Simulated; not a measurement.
# Spin valve Cu(100) / 2 Ni(100) / 4 Cu(100) / 2 Ni(100) / Cu(100) and its spacer series, part 2 of 3

How do magnetoresistance and coupling change with the spacer in Cu(100) / 2 Ni(100) / 4 Cu(100) / 2 Ni(100) / Cu(100)?

unnamed code; plane-wave DFT, PBE, PAW files, collinear spin; ballistic transport by layer matching (Landauer), zero bias; PAW set soft_1.

So far. Step 2 (Parallel, 4-layer spacer): The lead's potential steps by 3.8 meV from period to period, small in itself. The program estimates the junction's conductance to 4.4 % from the k-mesh, 1.1 % from the leads' distance from neutral and 2.4 % from their steps.

## Step 3: Antiparallel, 4-layer spacer, alignment antiparallel

The second film's moments are reversed.

Input file input.yaml:

```yaml
crystal:
  lattice:
    - [2.5561627297, 0.0, 0.0]
    - [0.0, 2.5561627297, 0.0]
    - [0.0, 0.0, 32.0024972907]
  atoms:
    - { symbol: Cu, position: [0.0, 0.0, 0.0282396712] }
    - { symbol: Cu, position: [0.5, 0.5, 0.0847190135] }
    - { symbol: Cu, position: [0.0, 0.0, 0.1411983558] }
    - { symbol: Cu, position: [0.5, 0.5, 0.1976776982] }
    - { symbol: Cu, position: [0.0, 0.0, 0.2541570405] }
    - { symbol: Ni, position: [0.5, 0.5, 0.3085578626], spin: 1.0 }
    - { symbol: Ni, position: [0.0, 0.0, 0.3608801644], spin: 1.0 }
    - { symbol: Cu, position: [0.5, 0.5, 0.4152809865] }
    - { symbol: Cu, position: [0.0, 0.0, 0.4717603288] }
    - { symbol: Cu, position: [0.5, 0.5, 0.5282396712] }
    - { symbol: Cu, position: [0.0, 0.0, 0.5847190135] }
    - { symbol: Ni, position: [0.5, 0.5, 0.6391198356], spin: -1.0 }
    - { symbol: Ni, position: [0.0, 0.0, 0.6914421374], spin: -1.0 }
    - { symbol: Cu, position: [0.5, 0.5, 0.7458429595] }
    - { symbol: Cu, position: [0.0, 0.0, 0.8023223018] }
    - { symbol: Cu, position: [0.5, 0.5, 0.8588016442] }
    - { symbol: Cu, position: [0.0, 0.0, 0.9152809865] }
    - { symbol: Cu, position: [0.5, 0.5, 0.9717603288] }
magnetization:
  spin_polarized: true
kpoints:
  mp_grid: { grid: [16, 16, 1] }
hamiltonian:
  xc: pbe
  pseudopotentials: { kind: paw, paw: { folder: soft_1 } }
scf:
  occupations: { method: fermi_dirac, width: 0.05 }
output:
  transmission:
    leads: [[0, 1]]
    kmesh: [24, 24]
    e_range: [-0.27, 0.27]
    de: 0.036
  write_potential: true
  write_density: true
  volumetric_format: npy
  elf: true
```

Started as:

```bash
dft run input.yaml --threads 8 --pin off --max-ram 15360MiB --backend cpu --events-out ev --progress --plain --runs-dir out
```

Numbers of over 12 decimals in the logs are rounded to 6 here.

What it wrote:

```text
[...]
Crystal: 18 atoms, lattice volume = 209.103 Å³
Basis set: ecut = 420 eV, 4103 PW (Γ)
Bands: 206, of which v1, the nominal top of the filled ones, is band 169 counted from 1 (168 counted from 0)
Symmetry: 8 space group operations
[...]
k-points: 45 of 256
[...]
Starting moments: Σ|m| = 4 μB on 4 of 18 sites
Starting magnetic order: antiferromagnet; an inversion exchanges its spin sublattices: spin-degenerate at every k-point
[...]
SCF iter   1: F=—  HF=-116120.843835 eV  |F-HF|=—  |Δ(HF+E_count)|=         —  Δρ=1.68e-1 (↑1.68e-1 ↓1.68e-1)  dr2=3.64e2  dr2_m=6.63e0  M=0.000 μB ∫|m|=0.505 μB  β_m=0.30  ethr=3.10e-3  ⟨swp⟩=4.3  Hψ=55613  notcnv=0  defer=558
[...]
SCF iter  28: F=-116111.350626 eV  HF=-116111.350626 eV  |F-HF|=1.66e-8  |Δ(HF+E_count)|=  2.04e-10  Δρ=1.34e-6 (↑1.28e-6 ↓1.34e-6)  dr2=1.68e-8  dr2_m=5.12e-10  M=0.000 μB ∫|m|=1.974 μB  ethr=1.38e-11  ⟨swp⟩=7.6  Hψ=72457  notcnv=0
SCF 1 converged in 28 iterations: F = -116111.350626 eV  dr2 = 1.68e-8
[...]
transmission: 879 of 8736 steps passed
transmission: 1755 of 8736 steps passed
[...]
transmission: 8736 of 8736 steps passed
SCF converged after 28 iterations
Magnetization: 0.0000 μB (169.0000 up, 169.0000 down)
Absolute magnetization: 1.9814 μB (∫|ρ↑−ρ↓|, with the PAW one-centre terms)
[...]
Per-site moments (μB) at R_I (Å): [(-1.2955663221703196e-5, 1.054417), (-0.000460511, 1.054417), (-0.000218788, 1.054417), (-0.00359912, 1.054417), (0.00053447, 1.035197), (0.436345, 1.016354), (0.437663, 1.016354), (0.00118527, 1.035197), (-0.00353084, 1.054417), (0.00353084, 1.054417), (-0.0011852, 1.035197), (-0.437661, 1.016354), (-0.436343, 1.016354), (-0.000534412, 1.035197), (0.00359913, 1.054417), (0.000218802, 1.054417), (0.000460526, 1.054417), (1.2976101957038157e-5, 1.054417)]
Free energy (F): -116111.350626 eV
[...]
Internal energy: -116111.240076 eV  (E = F + TS)
E sigma→0 (E₀):  -116111.295351 eV
Entropy (-TS):   -0.110551 eV (-6.142 meV/atom)
Fermi energy:    16.590628 eV
[...]
--- Band table (eV; the first three rows and the last of 90) ---
  k-point 0 ↑: bands = [... 165 lower, 15.5562, 15.6926, 15.8294, 16.0755, 16.0755, 16.0804, 16.1607, 16.2315, ... 33 higher]
  k-point 1 ↑: bands = [... 165 lower, 15.6409, 15.6591, 15.8460, 15.9356, 16.0435, 16.0930, 16.1437, 16.2310, ... 33 higher]
  k-point 2 ↑: bands = [... 165 lower, 15.5806, 15.6592, 15.9148, 15.9529, 15.9904, 16.1012, 16.1264, 16.1903, ... 33 higher]
  k-point 44 ↓: bands = [... 165 lower, 18.5924, 18.6280, 18.6280, 19.6135, 19.6135, 19.6326, 19.6326, 20.8917, ... 33 higher]
--- Transmission ---
  basis      : 61 plane waves across, 48 finite elements along
  points     : 91, standing for a mesh of 24 x 24
[...]
filled         : 13.1 meV under the level at which it is neutral
    channels       : 9.114583e-1 up, 9.114583e-1 down
[...]
slowest decay  : 0.0848 /Å at (0.4583, 0.3750)
  junction   : crystal 0 to crystal 0, 0.70 to 30.89 Å
    transmission   : 5.643580e-1 up, 5.643594e-1 down
[...]
resistance     : 6.2083e-4 Ω µm² beyond half of each lead's own
```

Elapsed: 4.4 min, on 8 threads of Intel Xeon at 2.70GHz, shared host; peak memory 3.8 GiB; 31 min of CPU time.

Numbers from this step:

| Property | Result |
| --- | --- |
| free energy | -116111.3506 eV |
| energy at zero smearing | -116111.2954 eV |
| absolute magnetization | 1.981 μB |
| estimated errors of the lead's conductance | 0, 4.6, 0.1 % (band edges, k-mesh, distance from neutral) |
| lead conductance per cell | 0.9124 G₀ |
| conductance of the junction | 6.47e14 S/m² |
| junction conductance per cell | 0.5458 G₀ |
| estimated errors of the junction's conductance | 0.3, 0, 5.3, 3.8, 1.1 % (energy step, band edges, k-mesh, leads' steps, distance from neutral) |
| area resistance that the stack adds (contact term taken off, spin by spin) | 0.6208 fΩ m² |

Per spin. The transmission, zone mean, T up = T down by energy, zero at the Fermi level:

```csv
energy (eV),"transmission, zone mean, T up = T down"
-0.270,0.456
-0.234,0.475
-0.198,0.477
-0.162,0.523
-0.126,0.542
-0.090,0.569
-0.054,0.550
-0.018,0.512
0.018,0.564
0.054,0.567
0.090,0.608
0.126,0.659
0.162,0.676
0.198,0.685
0.234,0.694
0.270,0.709
```

Transmission over k1 and k2. At -0.0180 eV from the Fermi level (the log's summary may quote the solved energy on the other side of it), spin up.

Ten even steps from '_' (0.000) to '@' (0.997):
```
____________________==##@@##==__________________
____..%%**++....++--**##**##**--++....++**%%..__
____%%@@%%##++====**@@##==##@@**====++##%%@@%%__
____**%%@@##..______==@@@@@@==______..##@@%%**__
____++####%%@@@@**__--@@@@@@--__**@@@@%%####++__
____..++..@@@@@@##__==@@@@@@==__##@@@@@@..++..__
____..==__@@@@@@@@__++@@@@@@++__@@@@@@@@__==..__
____++==__**##@@@@##**@@%%@@**##@@@@##**__==++__
____--**________##@@__@@%%@@__@@##________**--__
__==**@@==--==++**__@@@@%%@@@@__**++==--==@@**==
__######@@@@@@@@@@@@@@@@%%@@@@@@@@@@@@@@@@######
__@@**==@@@@@@@@%%%%%%%%@@%%%%%%%%@@@@@@@@==**@@
__######@@@@@@@@@@@@@@@@%%@@@@@@@@@@@@@@@@######
__==**@@==--==++**__@@@@%%@@@@__**++==--==@@**==
____--**________##@@__@@%%@@__@@##________**--__
____++==__**##@@@@##**@@%%@@**##@@@@##**__==++__
____..==__@@@@@@@@__++@@@@@@++__@@@@@@@@__==..__
____..++..@@@@@@##__==@@@@@@==__##@@@@@@..++..__
____++####%%@@@@**__--@@@@@@--__**@@@@%%####++__
____**%%@@##..______==@@@@@@==______..##@@%%**__
____%%@@%%##++====**@@##==##@@**====++##%%@@%%__
____..%%**++....++--**##**##**--++....++**%%..__
____________________==##@@##==__________________
________________________________________________
```
Columns: k1 (b1) from -0.5 to 0.458; rows upwards: k2 (b2) from -0.5 to 0.458.

Transmission over k1 and k2. At -0.0180 eV from the Fermi level (the log's summary may quote the solved energy on the other side of it), spin down.

Ten even steps from '_' (0.000) to '@' (0.997):
```
____________________==##@@##==__________________
____..%%**++....++--**##**##**--++....++**%%..__
____%%@@%%##++====**@@##==##@@**====++##%%@@%%__
____**%%@@##..______==@@@@@@==______..##@@%%**__
____++####%%@@@@**__--@@@@@@--__**@@@@%%####++__
____..++..@@@@@@##__==@@@@@@==__##@@@@@@..++..__
____..==__@@@@@@@@__++@@@@@@++__@@@@@@@@__==..__
____++==__**##@@@@##**@@%%@@**##@@@@##**__==++__
____--**________##@@__@@%%@@__@@##________**--__
__==**@@==--==++**__@@@@%%@@@@__**++==--==@@**==
__######@@@@@@@@@@@@@@@@%%@@@@@@@@@@@@@@@@######
__@@**==@@@@@@@@%%%%%%%%@@%%%%%%%%@@@@@@@@==**@@
__######@@@@@@@@@@@@@@@@%%@@@@@@@@@@@@@@@@######
__==**@@==--==++**__@@@@%%@@@@__**++==--==@@**==
____--**________##@@__@@%%@@__@@##________**--__
____++==__**##@@@@##**@@%%@@**##@@@@##**__==++__
____..==__@@@@@@@@__++@@@@@@++__@@@@@@@@__==..__
____..++..@@@@@@##__==@@@@@@==__##@@@@@@..++..__
____++####%%@@@@**__--@@@@@@--__**@@@@%%####++__
____**%%@@##..______==@@@@@@==______..##@@%%**__
____%%@@%%##++====**@@##==##@@**====++##%%@@%%__
____..%%**++....++--**##**##**--++....++**%%..__
____________________==##@@##==__________________
________________________________________________
```
Columns: k1 (b1) from -0.5 to 0.458; rows upwards: k2 (b2) from -0.5 to 0.458.

Spin density in the ca plane at fractional y = 0.000, with atoms of Cu and Ni within 0.2 Å of it.

Values in units of 1e-1 e/Å³, 5 rows by 16 columns, each cell a mean:
```
 0.0  0.0  0.0  0.0  0.0  0.0  0.0  0.1  0.0  0.0  3.9  0.5  0.0  0.0  0.0  0.0
 0.0  0.0  0.0  0.0  0.0  0.0  0.0  0.0  0.0 -0.1  0.2  0.0  0.0  0.0  0.0  0.0
 0.0  0.0  0.0  0.0  0.0  0.0  0.0  0.0 -0.1 -0.1  0.0  0.0  0.0  0.0  0.0  0.0
 0.0  0.0  0.0  0.0  0.0  0.0  0.0  0.0  0.0  0.0  0.9  0.2  0.0  0.0  0.0  0.0
 0.0  0.0  0.0  0.0  0.0  0.0  0.0  0.1  0.0  0.0  6.9  0.8  0.0  0.0 -0.1  0.0
```
Columns run along c (16.0 Å, from fractional 0.03 to 0.53 of the cell), rows up along a (2.6 Å). Atoms in or near the plane, at fractional coordinates: Cu at (0.14, 0.00), Cu at (0.25, 0.00), Ni at (0.36, 0.00), Cu at (0.47, 0.00).

Electrostatic potential energy in the ca plane at fractional y = 0.000, with atoms of Cu and Ni within 0.2 Å of it. With pseudopotentials it is smooth inside the atoms' cores, unlike the true potential.

Ten even steps from '0' (-47 eV) to '9' (20 eV), each cell a mean:
```
97799998400279999840027999967976999995101699
66899999633589999963358999986667999997424899
78999999987899999998789999998789999999878999
99999999999999999999999999999999999999999999
89999999988999999998899999999899999999989999
66899999754799999975579999986668999998646899
86799998510389999851038999976876999996102699
97699998300179999830017999968996899984000599
```
Columns run along c (16.0 Å, from fractional 0.36 to 0.86 of the cell; values clipped at the 3rd and 97th percentile), rows up along a (2.6 Å). Atoms in or near the plane, at fractional coordinates: Cu at (0.47, 0.00), Cu at (0.58, 0.00), Ni at (0.69, 0.00), Cu at (0.80, 0.00).

Valence density in the ca plane at fractional y = 0.000, with atoms of Cu and Ni within 0.2 Å of it. It is the smooth field of the valence electrons, not physical close to the nuclei.

Values in e/Å³, 5 rows by 16 columns, each cell a mean:
```
 9  0  0 15  1  0  2 15  0  0 13  2  0  2 15  0
 1  0  0  1  0  0  0  1  0  0  1  0  0  0  1  0
 0  0  0  0  0  0  0  0  0  0  0  0  0  0  0  0
 2  0  0  3  1  0  1  3  0  0  3  1  0  1  3  0
16  0  0 29  2  0  4 28  0  0 24  4  0  3 28  0
```
Columns run along c (16.0 Å, from fractional 0.03 to 0.53 of the cell), rows up along a (2.6 Å). Atoms in or near the plane, at fractional coordinates: Cu at (0.14, 0.00), Cu at (0.25, 0.00), Ni at (0.36, 0.00), Cu at (0.47, 0.00).

The conductance of the junction is 6.5e14 S/m², 13 % under the 7.4e14 S/m² of the last finished run.

## Step 4: Magnetoresistance, 4-layer spacer

This step: plane-wave DFT, PBE, PAW files, collinear spin; ballistic transport by layer matching (Landauer), zero bias; (parallel - antiparallel) / antiparallel conductance; PAW set soft_1.

This step gave:

| Quantity | Value |
| --- | --- |
| parallel | 7.43e14 |
| antiparallel | 6.47e14 |
| magnetoresistance | 14.84 % |

Parallel films pass 0.743 and antiparallel ones 0.647×10¹⁵ S/m², a magnetoresistance of 15 %: one spin passes both films easily only when they are parallel.

## Step 5: Coupling energy, 4-layer spacer

This step: plane-wave DFT, PBE, PAW files, collinear spin; ballistic transport by layer matching (Landauer), zero bias; (E parallel - E antiparallel) / 2A, printed in mJ/m^2; PAW set soft_1.

This step gave:

* E parallel less E antiparallel: -0.002208 eV
* coupling of the two films: -2.707 mJ/m²

The parallel state lies lower, by 2.2 meV per cell.

## Step 6: Parallel, 5-layer spacer, spacer layers 5

The spacer grows to 5 layers, parallel moments first.

This step: plane-wave DFT, PBE, PAW files, collinear spin; ballistic transport by layer matching (Landauer), zero bias; PAW set soft_1.

System of this step: Cu(100) / 2 Ni(100) / 5 Cu(100) / 2 Ni(100) / Cu(100). The cell holds 20 atoms: 16 Cu and 4 Ni. Its edges and angles: a = 2.556 Å, b = 2.556 Å, c = 35.617 Å, α = 90.0°, β = 90.0°, γ = 90.0°. It derives from Cu and Ni. Regions: lead, 11 atoms (11 Cu); films, 9 atoms (4 Ni and 5 Cu). The structure is stacked along c, and the current runs across the ab planes.

Input file input.yaml:

```yaml
crystal:
  lattice:
    - [2.5561627297, 0.0, 0.0]
    - [0.0, 2.5561627297, 0.0]
    - [0.0, 0.0, 35.6174572907]
  atoms:
    - { symbol: Cu, position: [0.0, 0.0, 0.0253735126] }
    - { symbol: Cu, position: [0.5, 0.5, 0.0761205377] }
    - { symbol: Cu, position: [0.0, 0.0, 0.1268675628] }
    - { symbol: Cu, position: [0.5, 0.5, 0.1776145879] }
    - { symbol: Cu, position: [0.0, 0.0, 0.2283616131] }
    - { symbol: Ni, position: [0.5, 0.5, 0.2772410754], spin: 1.0 }
    - { symbol: Ni, position: [0.0, 0.0, 0.3242529749], spin: 1.0 }
    - { symbol: Cu, position: [0.5, 0.5, 0.3731324372] }
    - { symbol: Cu, position: [0.0, 0.0, 0.4238794623] }
    - { symbol: Cu, position: [0.5, 0.5, 0.4746264874] }
    - { symbol: Cu, position: [0.0, 0.0, 0.5253735126] }
    - { symbol: Cu, position: [0.5, 0.5, 0.5761205377] }
    - { symbol: Ni, position: [0.0, 0.0, 0.625], spin: 1.0 }
    - { symbol: Ni, position: [0.5, 0.5, 0.6720118995], spin: 1.0 }
    - { symbol: Cu, position: [0.0, 0.0, 0.7208913618] }
    - { symbol: Cu, position: [0.5, 0.5, 0.7716383869] }
    - { symbol: Cu, position: [0.0, 0.0, 0.8223854121] }
    - { symbol: Cu, position: [0.5, 0.5, 0.8731324372] }
    - { symbol: Cu, position: [0.0, 0.0, 0.9238794623] }
    - { symbol: Cu, position: [0.5, 0.5, 0.9746264874] }
magnetization:
  spin_polarized: true
kpoints:
  mp_grid: { grid: [16, 16, 1] }
hamiltonian:
  xc: pbe
  pseudopotentials: { kind: paw, paw: { folder: soft_1 } }
scf:
  occupations: { method: fermi_dirac, width: 0.05 }
output:
  transmission:
    leads: [[0, 1]]
    kmesh: [24, 24]
    e_range: [-0.27, 0.27]
    de: 0.036
  write_potential: true
  write_density: true
  volumetric_format: npy
```

What it wrote:

```text
[...]
Crystal: 20 atoms, lattice volume = 232.723 Å³
Basis set: ecut = 420 eV, 4571 PW (Γ)
Bands: 228, of which v1, the nominal top of the filled ones, is band 188 counted from 1 (187 counted from 0)
Symmetry: 16 space group operations
[...]
k-points: 45 of 256
[...]
Starting moments: Σ|m| = 4 μB on 4 of 20 sites
[...]
points     : 91, standing for a mesh of 24 x 24
[...]
filled         : 6.9 meV under the level at which it is neutral
    channels       : 9.114583e-1 up, 9.114583e-1 down
[...]
slowest decay  : 0.0814 /Å at (0.4583, 0.3750)
  junction   : crystal 0 to crystal 0, -0.70 to 33.11 Å
    transmission   : 7.643339e-1 up, 5.050640e-1 down
[...]
resistance     : 3.1214e-4 Ω µm² beyond half of each lead's own
[key lines of the parts left out:]
SCF converged after 26 iterations
Magnetization: 1.4855 μB (188.7428 up, 187.2572 down)
Free energy (F): -129361.719502 eV
Fermi energy:    16.571845 eV
```

Elapsed: 3.9 min, on 8 threads; peak memory 4.6 GiB.

Numbers from this step:

```
free energy                                                                : -129361.7195 eV
energy at zero smearing                                                    : -129361.6633 eV
Fermi energy                                                               : 16.57 eV
magnetization                                                              : 1.486 μB
absolute magnetization                                                     : 1.879 μB
step of the lead's potential                                               : 0.7 meV
estimated errors of the lead's conductance                                 : 0, 4.5, 0.1 % (band edges, k-mesh, distance from neutral)
lead conductance per cell                                                  : 0.9130 G₀
conductance of the junction                                                : 7.38e14 S/m²
junction conductance per cell                                              : 0.6223 G₀
estimated errors of the junction's conductance                             : 0.3, 0, 5.2, 0.3, 0.6 % (energy step, band edges, k-mesh, leads' steps, distance from neutral)
area resistance that the stack adds (contact term taken off, spin by spin) : 0.3121 fΩ m²
```

Per spin. Transmission, zone mean against energy, zero at the Fermi level:

```csv
energy (eV),T up,T down
-0.270,0.687,0.448
-0.234,0.685,0.455
-0.198,0.679,0.475
-0.162,0.715,0.485
-0.126,0.696,0.478
-0.090,0.719,0.481
-0.054,0.734,0.437
-0.018,0.748,0.459
0.018,0.764,0.505
0.054,0.770,0.517
0.090,0.781,0.577
0.126,0.767,0.619
0.162,0.779,0.633
0.198,0.784,0.655
0.234,0.789,0.674
0.270,0.815,0.687
```

The conductance of the junction is 7.4e14 S/m², 14 % over the 6.5e14 S/m² of the last finished run.

## Step 7: Antiparallel, 5-layer spacer, spacer layers 5, alignment antiparallel

The second film's moments are reversed.

input.yaml, as its differences from that of step 6:

```diff
@@ -18,4 +18,4 @@
     - { symbol: Cu, position: [0.5, 0.5, 0.5761205377] }
-    - { symbol: Ni, position: [0.0, 0.0, 0.625], spin: 1.0 }
-    - { symbol: Ni, position: [0.5, 0.5, 0.6720118995], spin: 1.0 }
+    - { symbol: Ni, position: [0.0, 0.0, 0.625], spin: -1.0 }
+    - { symbol: Ni, position: [0.5, 0.5, 0.6720118995], spin: -1.0 }
     - { symbol: Cu, position: [0.0, 0.0, 0.7208913618] }
```

What it wrote:

```text
[...]
Crystal: 20 atoms, lattice volume = 232.723 Å³
Basis set: ecut = 420 eV, 4571 PW (Γ)
Bands: 228, of which v1, the nominal top of the filled ones, is band 188 counted from 1 (187 counted from 0)
Symmetry: 8 space group operations
[...]
k-points: 45 of 256
[...]
Starting moments: Σ|m| = 4 μB on 4 of 20 sites
[...]
points     : 91, standing for a mesh of 24 x 24
[...]
filled         : 12.4 meV under the level at which it is neutral
    channels       : 9.114583e-1 up, 9.114583e-1 down
[...]
slowest decay  : 0.0843 /Å at (0.4583, 0.3750)
  junction   : crystal 0 to crystal 0, -0.70 to 33.11 Å
    transmission   : 5.624718e-1 up, 5.624985e-1 down
[...]
resistance     : 6.2213e-4 Ω µm² beyond half of each lead's own
[key lines of the parts left out:]
SCF converged after 28 iterations
Magnetization: -0.0000 μB (188.0000 up, 188.0000 down)
Free energy (F): -129361.720857 eV
Fermi energy:    16.568819 eV
```

The job ended after 5.7 min (8 threads; peak memory 4.6 GiB; 39 min of CPU time).

This step gave:

```yaml
free_energy: -129361.7209 eV
energy_at_zero_smearing: -129361.6656 eV
absolute_magnetization: 1.930 μB
step_of_the_lead_s_potential: 0.9 meV
estimated_errors_of_the_lead_s_conductance: 0, 4.6, 0.1 % (band edges, k-mesh, distance from neutral)
lead_conductance_per_cell: 0.9125 G₀
conductance_of_the_junction: 6.47e14 S/m²
junction_conductance_per_cell: 0.5453 G₀
estimated_errors_of_the_junction_s_conductance: 0.3, 0, 5.4, 0.8, 1 % (energy step, band edges, k-mesh, leads' steps, distance from neutral)
area_resistance_that_the_stack_adds_contact_term_taken_off_spin_by_spin: 0.6221 fΩ m²
```

Per spin. Table of transmission, zone mean, T up = T down by energy, zero at the Fermi level:

```csv
energy (eV),"transmission, zone mean, T up = T down"
-0.270,0.479
-0.234,0.475
-0.198,0.482
-0.162,0.514
-0.126,0.548
-0.090,0.568
-0.054,0.549
-0.018,0.512
0.018,0.562
0.054,0.563
0.090,0.610
0.126,0.655
0.162,0.672
0.198,0.682
0.234,0.689
0.270,0.702
```

The conductance of the junction is 6.5e14 S/m², 12 % under the 7.4e14 S/m² of the last finished run.

## Step 8: Magnetoresistance, 5-layer spacer

This step: plane-wave DFT, PBE, PAW files, collinear spin; ballistic transport by layer matching (Landauer), zero bias; (parallel - antiparallel) / antiparallel conductance; PAW set soft_1.

This step gave:

```
parallel          : 7.38e14
magnetoresistance : 14.11 %
```

Parallel films pass 0.738 and antiparallel ones 0.647×10¹⁵ S/m², a magnetoresistance of 14 %: one spin passes both films easily only when they are parallel.

(Continued in part 3 of 3.)

[Logs are printed without paths, hosts, clocks, repeated set-up lines and the standing remarks that a program may print on its own settings, such as how far it seeks lower states.]

[Hosts, paths, dates, database ids (printed as entryN), source tags and the programs' standing remarks are cut or masked in the printed files.]
